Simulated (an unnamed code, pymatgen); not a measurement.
# From a powder pattern to the unit cell

A single-phase powder gives the lines below with Ag Kα (mean) X-rays, λ = 0.560885 Å. Its formula is CdCS3.

Simulated with pymatgen: kinematic powder X-ray diffraction, neutral independent atoms without anomalous dispersion, Lorentz-polarisation factor of an unpolarised beam without monochromator; isotropic B of 1.24 Å² (Cd), 1.89 Å² (S) and 1.76 Å² (C). In this Laue class inequivalent planes fall at the same angle; a line is named by one strong member, which may differ between radiations. Listed are lines of intensity 1 or more between 1° and 25°.

| 2θ (°) | d (Å) | I |
| --- | --- | --- |
| 7.547 | 4.2612 | 100.0 |
| 8.604 | 3.7386 | 32.7 |
| 11.935 | 2.6974 | 14.2 |
| 12.418 | 2.5929 | 12.8 |
| 13.926 | 2.3134 | 19.7 |
| 14.325 | 2.2492 | 15.5 |
| 14.343 | 2.2464 | 36.1 |
| 15.127 | 2.1306 | 38.9 |
| 17.257 | 1.8693 | 24.9 |
| 18.217 | 1.7716 | 8.4 |
| 19.001 | 1.6990 | 6.9 |
| 19.171 | 1.6842 | 14.2 |
| 19.618 | 1.6461 | 6.2 |
| 20.459 | 1.5792 | 2.7 |
| 21.316 | 1.5163 | 4.6 |
| 21.595 | 1.4970 | 2.2 |
| 22.510 | 1.4369 | 8.0 |
| 22.774 | 1.4204 | 7.7 |
| 24.002 | 1.3487 | 7.3 |
| 24.954 | 1.2980 | 5.4 |
| 24.986 | 1.2964 | 6.2 |

**Task.** Index the lines, give the cell and say what the absences tell of the space group.

A cell with hexagonal axes accounts for every line: 1/d² = 4(h² + hk + k²)/(3a²) + l²/c². Least squares over the listed lines gives 4/(3a²) = 0.049581 and 1/c² = 0.005491 Å⁻².

| 2θ (°) | 1/d² obs | hkl | 1/d² calc |
| --- | --- | --- | --- |
| 7.547 | 0.05507 | 101 | 0.05507 |
| 8.604 | 0.07155 | 012 | 0.07154 |
| 11.935 | 0.13743 | 104 | 0.13743 |
| 12.418 | 0.14873 | 110 | 0.14874 |
| 13.926 | 0.18686 | 015 | 0.18685 |
| 14.325 | 0.19767 | 006 | 0.19767 |
| 14.343 | 0.19816 | 113 | 0.19816 |
| 15.127 | 0.22029 | 202 | 0.22029 |
| 17.257 | 0.28619 | 024 | 0.28618 |
| 18.217 | 0.31864 | 107 | 0.31863 |
| 19.001 | 0.34640 | 116 | 0.34641 |
| 19.171 | 0.35257 | 211 | 0.35256 |
| 19.618 | 0.36904 | 122 | 0.36903 |
| 20.459 | 0.40101 | 018 | 0.40099 |
| 21.316 | 0.43491 | 214 | 0.43492 |
| 21.595 | 0.44624 | 300 | 0.44623 |
| 22.510 | 0.48436 | 125 | 0.48434 |
| 22.774 | 0.49563 | 303 | 0.49565 |
| 24.002 | 0.54972 | 208 | 0.54974 |
| 24.954 | 0.59349 | 119 | 0.59350 |
| 24.986 | 0.59499 | 220 | 0.59498 |

Cell: a = 5.1857 Å, c = 13.4953 Å; volume 314.3 Å³.

All indices obey -h+k+l=3n, so the lattice is rhombohedrally centred (R). The space group sets no further condition on zones or rows. Absences alone leave R3, R-3, R32, R3m and R-3m; intensities must choose among them.

In the model, 3 formula units of CdCS3 fill the cell, 21.0 Å³ a site, density 3.50 g/cm³.

The pattern was computed from this structure, CdCS3, R-3m (no. 166):

| site | atom | x | y | z |
| --- | --- | --- | --- | --- |
| 3a | Cd | 0 | 0 | 0 |
| 9d | S | 1/6 | 1/3 | 5/6 |
| 3b | C | 2/3 | 1/3 | 5/6 |

A made-up structure: cell and coordinates come from a PBE relaxation of a made-up starting structure.

Measured cost of the runs behind these results (CdCS3), all on 4 threads of Intel Xeon at 2.60GHz (Ice Lake), shared host:

| program | run | level | atoms | k-mesh | cutoff | wall time |
| --- | --- | --- | --- | --- | --- | --- |
| pymatgen | X-ray powder pattern | – | – | – | – | 1.2 s |
| unnamed code | cell relaxation | PBE | 5 | 6×6×6 | 420 eV | 14 s |

[A formula made up here can match a known compound.]
